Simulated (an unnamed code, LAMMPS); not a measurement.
# A ladder of settings on glassy 65SnO2-35SiO2 (mol %) (60 atoms), part 2 of 2

Aim: see how far forces, energy, pressure and gap of glassy 65SnO2-35SiO2 (mol %) (60 atoms) move when the settings change, and what each change costs. A setting counts as converged where the r.m.s. difference of forces stays under 1 % of the r.m.s. force.

unnamed code; Kohn-Sham DFT, PBE, PAW (set soft_2), plane waves.

The cell: 13 Sn, 7 Si and 40 O. The quench rate of 10 K/ps is many orders above laboratory rates. The network of bonds at the start is that of the classical potential that made the cell. Only the Γ point is sampled in the main run, in a cell whose shortest periodic width is 9 Å.

So far, gap on the k-mesh (eV): step 12 (what the reference run shows) 0.954.

**13. Structure statistics**

These statistics describe the geometry on which the runs were made.

Density 5.00 g/cm³, 13.18 Å³ an atom.

g(r), total and by pair (bins of 0.2 Å):

```
r (Å)  total   O-O  O-Sn  O-Si  Sn-Sn  Sn-Si  Si-Si
 1.50   0.94  0.00  0.00  6.00   0.00   0.00   0.00
 1.70   0.88  0.00  0.00  5.65   0.00   0.00   0.00
 1.90   1.10  0.00  3.63  0.34   0.00   0.00   0.00
 2.10   1.55  0.00  5.38  0.00   0.00   0.00   0.00
 2.30   0.34  0.00  1.16  0.00   0.00   0.00   0.00
 2.50   0.57  1.21  0.10  0.00   0.00   0.00   0.00
 2.70   1.28  2.71  0.25  0.00   0.00   0.00   0.00
 2.90   1.18  2.36  0.15  0.25   0.00   0.42   1.45
 3.10   0.89  1.35  0.26  0.46   1.16   0.35   5.35
 3.30   0.90  1.06  0.17  1.02   1.39   3.12   0.00
 3.50   1.07  0.70  0.74  1.09   3.60   4.00   0.00
 3.70   0.92  0.61  0.89  1.23   3.51   0.78   0.00
 3.90   0.93  0.62  1.28  1.41   0.49   0.67   0.00
 4.10   0.84  0.64  1.11  1.19   0.91   0.00   0.78
 4.30   1.08  0.70  1.37  2.02   0.00   0.92   1.39
 4.50   1.17  0.89  1.89  1.01   0.00   0.68   2.55
```

Bonds by pair of elements; cutoffs follow the first minimum of g(r), held within bounds set by covalent radii, and pairs that aren't listed don't count as bonded:

```
pair A-B  cutoff (Å)  bonds  mean length (Å)  spread (Å)  shortest (Å)  B about A  A about B
    O-Sn        2.58     72             2.07       0.121          1.89        1.8       5.54
    O-Si        2.16     28             1.62       0.075          1.55        0.7          4
```

How many atoms have how many bonded neighbours:

```
element  mean   2   3  4  5  6  7
      O   2.5  20  20  0  0  0  0
     Si     4   0   0  7  0  0  0
     Sn  5.54   0   0  0  7  5  1
```

Bond angles (no mean is given where the spread exceeds 20°):

```
  angle  count  mean (°)  spread (°)
 O-Sn-O    166         -           -
Sn-O-Sn     45       119          17
 O-Si-O     42       109           6
Si-O-Sn     30       134        16.9
Si-O-Si      5       130        17.4
```

Oxygen atoms by the number of network formers (Si, P, Ge, B, Al, As, Ga) bound to them:

```
network formers bound to O  O atoms  per cent
                         0       16        40
                         1       21      52.5
                         2        2         5
                         3        1       2.5
```

Network units: each former by its oxygen neighbours and how many of them bridge to another former:

```
former  O neighbours  bridging O  atoms
    Si             4           0      2
    Si             4           1      3
    Si             4           2      2
```

Bond length by coordination (bonds to H left out):

```
element  coordination  atoms  mean bond length (Å)
      O             2     20                  1.82
      O             3     20                  2.02
     Sn             5      7                  2.04
     Sn             6      5                  2.08
     Sn             7      1                  2.20
```

Counting bonds as in the table, 50 % of O atoms have 2 and as many 3, all Si atoms have 4 and 54 % of Sn atoms have 5 bonded neighbours. Counting bonds to Si alone, not to Sn, 5 % of the oxygens join two of these atoms and 52 % one; 2 % join three; 40 % join none. The commonest Si unit has 4 oxygens, 1 of them shared with other formers (3 of 7 atoms).

Local excerpt of 16 atoms (numbers count through the whole input) about Sn1, which has 7 bonded neighbours where the commonest count for Sn is 5; x, y, z are measured from there.

```
atom      x      y      z  distance (Å)  bonds  intrinsic-atomic-orbital charge (e)     Fx     Fy  Fz (eV/Å)
 Sn1   0.00   0.00   0.00          0.00      7                                 1.72   1.12   0.35      -0.52
 O56   0.73  -1.80  -0.59          2.03      3                                -0.86  -0.47   0.07      -0.06
 O21  -1.27   1.59  -0.29          2.05      3                                -0.82  -0.38  -0.13       0.19
 O46   1.05   1.40   1.20          2.12      3                                -0.86  -0.28  -0.46       1.07
 O43  -1.97  -0.81   0.22          2.14      3                                -0.84   0.43   0.63      -0.19
 O54   0.54  -1.00   1.88          2.20      3                                -0.86  -0.63  -0.24      -0.21
 O59  -0.36  -0.17  -2.34          2.37      3                                -0.89   0.57  -0.20       1.16
 O58   1.96   0.39  -1.42          2.45      3                                -0.88  -0.09  -1.61       0.68
Sn13   1.31  -1.32  -2.51          3.12      6                                 1.77  -0.73   0.99      -0.54
 Sn5   0.92  -2.92   1.17          3.28      6                                 1.78   0.58  -0.06       0.14
 Sn2  -3.17   0.66  -0.54          3.29      6                                 1.73  -0.39  -0.52       0.19
 O26   0.80   2.69  -1.78          3.32      2                                -0.94  -1.47   0.81      -0.11
Si15   2.20   1.93  -1.84          3.46      4                                 1.67  -0.77   0.31       0.69
 Sn6   1.38   0.18   3.22          3.51      5                                 1.77   0.53   0.20       0.11
 O27  -0.99  -3.32   0.94          3.59      2                                -0.90   0.13  -1.20      -0.20
 Sn7  -0.70   3.52  -0.36          3.61      5                                 1.76   1.72  -0.42      -0.73
```

The column of bonds counts only the pairs O-Sn within 2.58 Å, O-Si within 2.16 Å; other neighbours, such as metal atoms beside each other in a compound, aren't counted, and periodic images can show an atom twice.

**14. Outcome**

```yaml
free_energy_per_atom: -1757.8231 eV/atom
pressure: 6.678 GPa
r_m_s_force_component: 0.775 eV/Å
spacing_of_highest_filled_and_lowest_empty_level: 0.9539 eV
wall_time_of_the_8_dft_runs: 2.5 min
```

What this shows: Tightening the reference moves its forces by 0.22 % with a cutoff of 500 eV and 2.8 % with the k-mesh 2×2×2, so it isn't converged in k-sampling. Of the other numerical variants, support functions medium (0.27 %) and support functions low (0.28 %) stay within 1 % of the reference; cutoff 300 eV (6.9 %) lies over 1 %. Accuracy = "medium" had no effect here: forces stay within 0.002 meV/Å and the energy within 0.002 meV/atom. The change to own harder PAW set (930 eV) moves the forces by 3.7 meV/Å r.m.s. (0.48 %). At 60 atoms the fastest of the runs at a preset level, support functions low, takes roughly 14 times the time of plane waves (whose run also made extra analyses, so the like-for-like ratio is larger), in 12 SCF cycles against 10. Differences between support functions and plane waves include what basis error the plane-wave run still has.

Filled and empty levels are parted by 0.954 eV (at Γ alone); a semilocal functional tends to put such gaps too low. In a disordered cell it changes from sample to sample, and tail or defect levels can set it. Counting bonds as in the table, 50 % of O atoms have 2 and as many 3, all Si atoms have 4 and 54 % of Sn atoms have 5 bonded neighbours.

Caveats: The geometry was minimised with a classical potential after classical dynamics and isn't relaxed at this level: its force components are 0.78 eV/Å r.m.s. The stress is far from hydrostatic: its diagonal is 7.9, 7.2, 4.9 GPa, compression counted positive. The pressure of 6.7 GPa belongs to a cell and atoms that aren't relaxed at this level.

Wall times in the study that this comes from, which may hold more runs than are used here (Si7Sn13O40, 60 atoms), on shared hosts:

| program | run | level | k-mesh | cutoff | hardware | runs | wall time |
| --- | --- | --- | --- | --- | --- | --- | --- |
| unnamed code | SCF and DOS | PBE | 1×1×1 | 420 eV | 4 threads of AMD EPYC 9R45 (Zen 5) | 2 | 3.1 to 3.6 s each |
| unnamed code | SCF and DOS | PBE, low-accuracy support functions | 1×1×1 | 420 eV | 4 threads of AMD EPYC 9R45 (Zen 5) | 1 | 49 s |
| unnamed code | SCF and DOS | PBE | 2×2×2 | 420 eV | 4 threads of AMD EPYC 9R45 (Zen 5) | 1 | 21 s |
| unnamed code | SCF and DOS | PBE, medium-accuracy support functions | 1×1×1 | 464 eV | 4 threads of AMD EPYC 9R45 (Zen 5) | 1 | 54 s |
| unnamed code | SCF and DOS (altered settings) | PBE | 1×1×1 | 300 eV | 4 threads of AMD EPYC 9R45 (Zen 5) | 1 | 2.2 s |
| unnamed code | SCF and DOS | PBE | 1×1×1 | 930 eV | 4 threads of AMD EPYC 9R45 (Zen 5) | 1 | 13 s |
| unnamed code | SCF and DOS | PBE | 1×1×1 | 500 eV | 4 threads of AMD EPYC 9R45 (Zen 5) | 1 | 4 s |

[Logs are printed without paths, hosts, clocks, repeated set-up lines and the standing remarks that a program may print on its own settings, such as how far it seeks lower states.]

[Hosts, paths, dates, database ids (printed as entryN), source tags and the programs' standing remarks are cut or masked in the printed files.]
